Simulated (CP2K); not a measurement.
# Core excitations of 3-carboxyfuran, part 2 of 2

Where do the core excitations of 3-carboxyfuran lie (C K edge), and which settings decide that?

CP2K 2026.2; core excitations of 3-carboxyfuran by linear-response TDDFT with core-valence separation.

So far. Step 2 (Relaxing the start structure): The optimisation converged. Bond lengths (Å): O1–C2 1.224, C2–O3 1.375, C2–C4 1.473, C4–C5 1.441, C4–C8 1.375, C5–C6 1.361, C6–O7 1.385, O7–C8 1.365, O–H 0.979, C–H 1.083.

## (3) C K edge, PBEh(45%), aug-cc-pVDZ (continued)

Level of this step: core excitations by linear-response TDDFT with core-valence separation, all-electron GAPW, PBEh(45%) (CP2K).

220 basis functions. The leading line of an atom is its first one with 35 % of the strongest within 2.5 eV of its lowest line over the strength cut. The first lines with a strength over 0.0015, states within 0.01 eV together:

```
                     atom  energy (eV)  states  strength, one atom
 C2 (bonded to C and 2 O)       283.47       1              0.0697
                                288.25       1              0.0034
                                288.34       1              0.0055
                                289.81       1              0.0053
                                290.01       1              0.0097
                                290.11       1              0.0042
                                290.26       1              0.0081
       C4 (bonded to 3 C)       281.79       1              0.0264
                                285.28       1              0.0021
                                285.34       1              0.0334
                                286.36       1              0.0042
                                286.53       1              0.0015
                                286.68       1              0.0018
                                287.38       1              0.0151
 C5 (bonded to 2 C and H)       281.92       1              0.0512
                                284.70       1              0.0087
                                285.69       1              0.0042
                                286.20       1              0.0042
                                287.05       1              0.0067
                                287.08       1              0.0072
                                287.40       1              0.0026
C6 (bonded to C, O and H)       282.79       1              0.0535
                                285.11       1              0.0016
                                285.81       1              0.0195
                                286.43       1              0.0208
                                286.90       1              0.0032
                                287.31       1              0.0056
                                287.36       1              0.0039
C8 (bonded to C, O and H)       282.16       1              0.0557
                                286.33       1              0.0196
                                287.12       1              0.0139
                                287.28       1              0.0079
                                287.53       1              0.0023
                                287.81       1              0.0029
                                287.83       1              0.0033
```

On this uncorrected scale the thresholds (GW2X ionisation energy less its shift, from the run below) lie at C2 290.2, C4 286.8, C5 286.6, C6 287.9 and C8 288.3 eV; lines above them are discretised continuum.

Broadened with Gaussians of full width 0.5 eV, alike atoms added (oscillator strength per eV; rows of zeros left out):

```
E (eV)    sum     C2     C4     C5
281.25  0.003  0.000  0.002  0.001
281.50  0.035  0.000  0.020  0.014
281.75  0.135  0.000  0.049  0.070
282.00  0.197  0.000  0.030  0.089
282.25  0.133  0.000  0.005  0.029
282.50  0.071  0.000  0.000  0.002
282.75  0.101  0.000  0.000  0.000
283.00  0.074  0.011  0.000  0.000
283.25  0.086  0.075  0.000  0.001
283.50  0.130  0.129  0.000  0.000
283.75  0.057  0.056  0.000  0.000
284.00  0.007  0.006  0.000  0.000
284.25  0.003  0.000  0.001  0.002
284.50  0.012  0.000  0.001  0.010
284.75  0.019  0.000  0.002  0.016
285.00  0.029  0.000  0.020  0.006
285.25  0.067  0.000  0.061  0.002
285.50  0.068  0.000  0.049  0.006
285.75  0.057  0.000  0.011  0.009
286.00  0.056  0.000  0.005  0.011
286.25  0.087  0.000  0.010  0.011
286.50  0.083  0.000  0.012  0.006
286.75  0.047  0.000  0.008  0.010
287.00  0.076  0.000  0.009  0.026
287.25  0.114  0.000  0.033  0.023
287.50  0.100  0.000  0.044  0.017
287.75  0.070  0.001  0.020  0.026
288.00  0.059  0.006  0.012  0.025
288.25  0.071  0.016  0.021  0.015
288.50  0.091  0.011  0.021  0.019
288.75  0.092  0.002  0.011  0.014
289.00  0.062  0.001  0.008  0.007
289.25  0.042  0.002  0.009  0.009
289.50  0.041  0.008  0.010  0.011
289.75  0.054  0.023  0.009  0.009
290.00  0.072  0.041  0.004  0.009
290.25  0.071  0.042  0.003  0.005
```

## (4) GW2X correction, C K edge

Changed: GW2X switched on. The orbitals of the earlier run with this functional and basis are copied in, so most of the SCF is skipped.

The input, run.inp:

```
&GLOBAL
  PROJECT mol
  RUN_TYPE ENERGY
  PRINT_LEVEL LOW
  PREFERRED_DIAG_LIBRARY SCALAPACK
&END GLOBAL
&FORCE_EVAL
  &DFT
    BASIS_SET_FILE_NAME EMSL_BASIS_SETS
    POTENTIAL_FILE_NAME POTENTIAL
    AUTO_BASIS RI_XAS MEDIUM
    CHARGE 0
    &MGRID
      CUTOFF 300
      REL_CUTOFF 50
      NGRIDS 5
    &END MGRID
    &QS
      METHOD GAPW
    &END QS
    &POISSON
      PERIODIC NONE
      PSOLVER WAVELET
    &END POISSON
    &SCF
      SCF_GUESS RESTART
      EPS_SCF 1.0E-07
      MAX_SCF 60
    &END SCF
    &XC
      &XC_FUNCTIONAL
        &HYB_GGA_XC_PBEH
          _BETA 0.45
        &END HYB_GGA_XC_PBEH
      &END XC_FUNCTIONAL
      &HF
        FRACTION 0.45
        &MEMORY
          MAX_MEMORY 4800
        &END MEMORY
      &END HF
    &END XC
    &XAS_TDP
      &DONOR_STATES
        DEFINE_EXCITED BY_INDEX
        ATOM_LIST 2 4 5 6 8
        STATE_TYPES 1s 1s 1s 1s 1s
        N_SEARCH 8
        LOCALIZE
      &END DONOR_STATES
      TAMM_DANCOFF T
      N_EXCITED 30
      GRID C 150 200
      &KERNEL
        RI_REGION 3
        &XC_FUNCTIONAL
          &HYB_GGA_XC_PBEH
            _BETA 0.45
          &END HYB_GGA_XC_PBEH
        &END XC_FUNCTIONAL
        &EXACT_EXCHANGE
          FRACTION 0.45
        &END EXACT_EXCHANGE
      &END KERNEL
      &GW2X
      &END GW2X
    &END XAS_TDP
    &LOCALIZE
    &END LOCALIZE
  &END DFT
  &SUBSYS
    &CELL
      ABC 15 15 15
      PERIODIC NONE
    &END CELL
    &TOPOLOGY
      &CENTER_COORDINATES
      &END CENTER_COORDINATES
    &END TOPOLOGY
    &COORD
      O     2.212055   -1.241690    0.663998
      C     1.582309   -0.358634    0.097331
      O     2.215282    0.602431   -0.654505
      C     0.121324   -0.172868    0.112062
      C    -0.661334    0.855772   -0.525112
      C    -1.961065    0.593107   -0.218841
      O    -2.052727   -0.539668    0.572416
      C    -0.776407   -0.986509    0.761888
      H     3.167190    0.381485   -0.591555
      H    -0.285010    1.674759   -1.126195
      H    -2.903846    1.069138   -0.457656
      H    -0.657771   -1.877322    1.366170
    &END COORD
    &KIND O
      BASIS_SET aug-cc-pVDZ
      POTENTIAL ALL
    &END KIND
    &KIND C
      BASIS_SET aug-cc-pVDZ
      POTENTIAL ALL
    &END KIND
    &KIND H
      BASIS_SET aug-cc-pVDZ
      POTENTIAL ALL
    &END KIND
  &END SUBSYS
&END FORCE_EVAL
```

The run is started by

```console
> OMP_NUM_THREADS=2 cp2k.psmp -i run.inp -o run.out
```

Numbers of over 12 decimals in the logs are rounded to 6 here.

The program printed:

```text
 [... SCF ...]
 Total energy:                                              -418.213377
 [...]
  # Start of calculations for donor state of type 1s for atom   5 of kind C
    The following localized MO(s) have been associated with the donor state(s)
    based on the overlap with the components of a minimal STO basis:
                                             Spin   MO index     overlap(sum)
                                                1          8          0.97550
    The next best overlap for spin 1 is 0.00000 for MO with index    1
    Mulliken population analysis retricted to the associated MO(s) yields:
                                                  Spin  MO index     charge
                                                     1         8      0.974
    - GW2X correction for donor MO with spin  1 and MO index    8:
                             iteration                convergence (eV)
                                     1                       11.221962
                                     2                        1.818113
                                     3                        0.019953
                                     4                        0.000002
      Final GW2X shift for this donor MO (eV):   6.044167
    Calculations done:
    First singlet XAS excitation energy (eV):                287.962004
    Ionization potentials for XPS (GW2X):                    292.618343
  # Start of calculations for donor state of type 1s for atom   6 of kind C
    The following localized MO(s) have been associated with the donor state(s)
    based on the overlap with the components of a minimal STO basis:
                                             Spin   MO index     overlap(sum)
                                                1          6          0.98364
    The next best overlap for spin 1 is 0.00000 for MO with index    1
    Mulliken population analysis retricted to the associated MO(s) yields:
                                                  Spin  MO index     charge
                                                     1         6      0.983
    - GW2X correction for donor MO with spin  1 and MO index    6:
                             iteration                convergence (eV)
[...]
Final GW2X shift for this donor MO (eV):   5.902688
    Calculations done:
    First singlet XAS excitation energy (eV):                288.695342
    Ionization potentials for XPS (GW2X):                    293.808200
  # Computing the RI 3-center Exchange integrals for batch    2(/   3) of 1 atoms of kind: C
  # Start of calculations for donor state of type 1s for atom   8 of kind C
    The following localized MO(s) have been associated with the donor state(s)
    based on the overlap with the components of a minimal STO basis:
                                             Spin   MO index     overlap(sum)
[...]
The next best overlap for spin 1 is 0.00000 for MO with index    1
    Mulliken population analysis retricted to the associated MO(s) yields:
                                                  Spin  MO index     charge
[...]
- GW2X correction for donor MO with spin  1 and MO index    5:
                             iteration                convergence (eV)
[...]
Final GW2X shift for this donor MO (eV):   5.814396
    Calculations done:
    First singlet XAS excitation energy (eV):                287.976727
    Ionization potentials for XPS (GW2X):                    294.067434
  # Computing the RI 3-center Exchange integrals for batch    3(/   3) of 2 atoms of kind: C
  # Start of calculations for donor state of type 1s for atom   2 of kind C
    The following localized MO(s) have been associated with the donor state(s)
    based on the overlap with the components of a minimal STO basis:
                                             Spin   MO index     overlap(sum)
[...]
The next best overlap for spin 1 is 0.00000 for MO with index    1
    Mulliken population analysis retricted to the associated MO(s) yields:
                                                  Spin  MO index     charge
[...]
- GW2X correction for donor MO with spin  1 and MO index    4:
                             iteration                convergence (eV)
[...]
Final GW2X shift for this donor MO (eV):   6.576768
    Calculations done:
    First singlet XAS excitation energy (eV):                290.051233
    Ionization potentials for XPS (GW2X):                    296.739423
  # Start of calculations for donor state of type 1s for atom   4 of kind C
    The following localized MO(s) have been associated with the donor state(s)
    based on the overlap with the components of a minimal STO basis:
                                             Spin   MO index     overlap(sum)
                                                1          7          0.98281
    The next best overlap for spin 1 is 0.00000 for MO with index    1
    Mulliken population analysis retricted to the associated MO(s) yields:
                                                  Spin  MO index     charge
                                                     1         7      0.982
    - GW2X correction for donor MO with spin  1 and MO index    7:
                             iteration                convergence (eV)
[...]
3                        0.019628
                                     4                        0.000002
      Final GW2X shift for this donor MO (eV):   5.671585
    Calculations done:
    First singlet XAS excitation energy (eV):                287.460867
    Ionization potentials for XPS (GW2X):                    292.493613
  !===========================================================================!
  !     End of TDDFPT driven X-rays absorption spectroscopy calculations      !
  !===========================================================================!
 ENERGY| Total FORCE_EVAL ( QS ) energy [hartree]           -416.281452
```

The job ended after 51 s (2 threads of Arm Neoverse V1, shared host; peak memory 3.1 GiB).

The closing ENERGY line (-416.281 Ha) differs from the SCF total energy (-418.213 Ha); it is printed after the GW2X step and isn't used here.

Against PBEh(45%) in aug-cc-pVDZ, the leading lines move by +6.58 eV (C2, to 290.05), +5.67 eV (C4, to 287.46), +6.04 eV (C5, to 287.96), +5.90 eV (C6, to 288.69) and +5.82 eV (C8, to 287.98).

```
atom  GW2X shift (eV)  core ionisation energy (eV)  leading line (eV)  term value (eV)
  C2             6.58                       296.74             290.05             6.69
  C4             5.67                       292.49             287.46             5.03
  C5             6.04                       292.62             287.96             4.66
  C6             5.90                       293.81             288.69             5.12
  C8             5.81                       294.07             287.98             6.09
```

## (5) Another basis, C K edge

Changed: basis from aug-cc-pVDZ to pc-1.

The input, run.inp:

```
&GLOBAL
  PROJECT mol
  RUN_TYPE ENERGY
  PRINT_LEVEL LOW
  PREFERRED_DIAG_LIBRARY SCALAPACK
&END GLOBAL
&FORCE_EVAL
  &DFT
    BASIS_SET_FILE_NAME EMSL_BASIS_SETS
    POTENTIAL_FILE_NAME POTENTIAL
    AUTO_BASIS RI_XAS MEDIUM
    CHARGE 0
    &MGRID
      CUTOFF 300
      REL_CUTOFF 50
      NGRIDS 5
    &END MGRID
    &QS
      METHOD GAPW
    &END QS
    &POISSON
      PERIODIC NONE
      PSOLVER WAVELET
    &END POISSON
    &SCF
      SCF_GUESS ATOMIC
      EPS_SCF 1.0E-07
      MAX_SCF 60
    &END SCF
    &XC
      &XC_FUNCTIONAL
        &HYB_GGA_XC_PBEH
          _BETA 0.45
        &END HYB_GGA_XC_PBEH
      &END XC_FUNCTIONAL
      &HF
        FRACTION 0.45
        &MEMORY
          MAX_MEMORY 4800
        &END MEMORY
      &END HF
    &END XC
    &XAS_TDP
      &DONOR_STATES
        DEFINE_EXCITED BY_INDEX
        ATOM_LIST 2 4 5 6 8
        STATE_TYPES 1s 1s 1s 1s 1s
        N_SEARCH 8
        LOCALIZE
      &END DONOR_STATES
      TAMM_DANCOFF T
      N_EXCITED 30
      GRID C 150 200
      &KERNEL
        RI_REGION 3
        &XC_FUNCTIONAL
          &HYB_GGA_XC_PBEH
            _BETA 0.45
          &END HYB_GGA_XC_PBEH
        &END XC_FUNCTIONAL
        &EXACT_EXCHANGE
          FRACTION 0.45
        &END EXACT_EXCHANGE
      &END KERNEL
    &END XAS_TDP
    &LOCALIZE
    &END LOCALIZE
  &END DFT
  &SUBSYS
    &CELL
      ABC 15 15 15
      PERIODIC NONE
    &END CELL
    &TOPOLOGY
      &CENTER_COORDINATES
      &END CENTER_COORDINATES
    &END TOPOLOGY
    &COORD
      O     2.212055   -1.241690    0.663998
      C     1.582309   -0.358634    0.097331
      O     2.215282    0.602431   -0.654505
      C     0.121324   -0.172868    0.112062
      C    -0.661334    0.855772   -0.525112
      C    -1.961065    0.593107   -0.218841
      O    -2.052727   -0.539668    0.572416
      C    -0.776407   -0.986509    0.761888
      H     3.167190    0.381485   -0.591555
      H    -0.285010    1.674759   -1.126195
      H    -2.903846    1.069138   -0.457656
      H    -0.657771   -1.877322    1.366170
    &END COORD
    &KIND O
      BASIS_SET pc-1
      POTENTIAL ALL
    &END KIND
    &KIND C
      BASIS_SET pc-1
      POTENTIAL ALL
    &END KIND
    &KIND H
      BASIS_SET pc-1
      POTENTIAL ALL
    &END KIND
  &END SUBSYS
&END FORCE_EVAL
```

The program printed:

```text
 [... SCF ...]
 Total energy:                                              -418.060191
 [...]
  # Start of calculations for donor state of type 1s for atom   5 of kind C
    The following localized MO(s) have been associated with the donor state(s)
    based on the overlap with the components of a minimal STO basis:
                                             Spin   MO index     overlap(sum)
                                                1          8          0.99622
[...]
Mulliken population analysis retricted to the associated MO(s) yields:
                                                  Spin  MO index     charge
                                                     1         7      0.997
    Calculations done:
    First singlet XAS excitation energy (eV):                281.479404
  !===========================================================================!
  !     End of TDDFPT driven X-rays absorption spectroscopy calculations      !
  !===========================================================================!
 ENERGY| Total FORCE_EVAL ( QS ) energy [hartree]           -418.060191
```

It took 59 s on 2 threads; peak memory 1.8 GiB.

Against PBEh(45%) in aug-cc-pVDZ, the leading lines move by -0.20 eV (C2, to 283.27), -0.31 eV (C4, to 281.48), -0.30 eV (C5, to 281.62), -0.34 eV (C6, to 282.45) and -0.32 eV (C8, to 281.84); the strength of C2's goes from 0.0697 to 0.0760. The next line of C2 over the strength cut lies 4.91 eV higher, against 4.78.

```
                     atom  energy (eV)  states  strength, one atom
 C2 (bonded to C and 2 O)       283.27       1              0.0760
                                288.18       1              0.0066
                                289.01       1              0.0097
                                289.84       1              0.0103
       C4 (bonded to 3 C)       281.48       1              0.0292
                                285.24       1              0.0386
                                286.17       1              0.0131
                                286.91       1              0.0032
 C5 (bonded to 2 C and H)       281.62       1              0.0544
                                285.24       1              0.0209
                                286.87       1              0.0100
                                287.02       1              0.0043
C6 (bonded to C, O and H)       282.45       1              0.0570
                                284.85       1              0.0017
                                286.13       1              0.0468
                                286.65       1              0.0216
C8 (bonded to C, O and H)       281.84       1              0.0597
                                286.71       1              0.0434
                                287.28       1              0.0217
                                288.68       1              0.0037
```

## (6) The C K edge level by level

```
           level  exact exchange (%)  C2 (eV)  C4 (eV)  C5 (eV)  C6 (eV)  C8 (eV)
       PBEh(45%)                  45   283.47   281.79   281.92   282.79   282.16
PBEh(45%) + GW2X                  45   290.05   287.46   287.96   288.69   287.98
```

Leading lines.

## (7) Results

```yaml
c_1s_ionisation_energy_pbeh_45_gw2x: C2 296.74, C4 292.49, C5 292.62, C6 293.81 and C8 294.07 eV
c_k_edge_leading_lines_pbeh_45_gw2x: C2 290.05 eV, C4 287.46 eV, C5 287.96 eV, C6 288.69 eV and C8 287.98 eV
```

**Reading.** At PBEh(45%) + GW2X the leading lines run from C4 (bonded to 3 C) to C2 (bonded to C and 2 O) over 2.59 eV. Not shown: PBE at the C K edge, which gave a spurious low root or one that runs against the share of exact exchange. Lines are vertical, at one geometry, with no vibrational structure. GW2X ionisation energies and lines can be off by 1 to 2 eV either way, and a good line position may hide errors that cancel. These values hold no scalar relativity, about 0.1 eV for C 1s. Rydberg lines, and the discretised continuum above threshold, depend on the basis and the box.

[Banner, clock and machine lines of the logs are left out without a mark of their own.]

[Logs are printed without paths, hosts, clocks, repeated set-up lines and the standing remarks that a program may print on its own settings, such as how far it seeks lower states.]

[Hosts, paths, dates, database ids (printed as entryN), source tags and the programs' standing remarks are cut or masked in the printed files.]
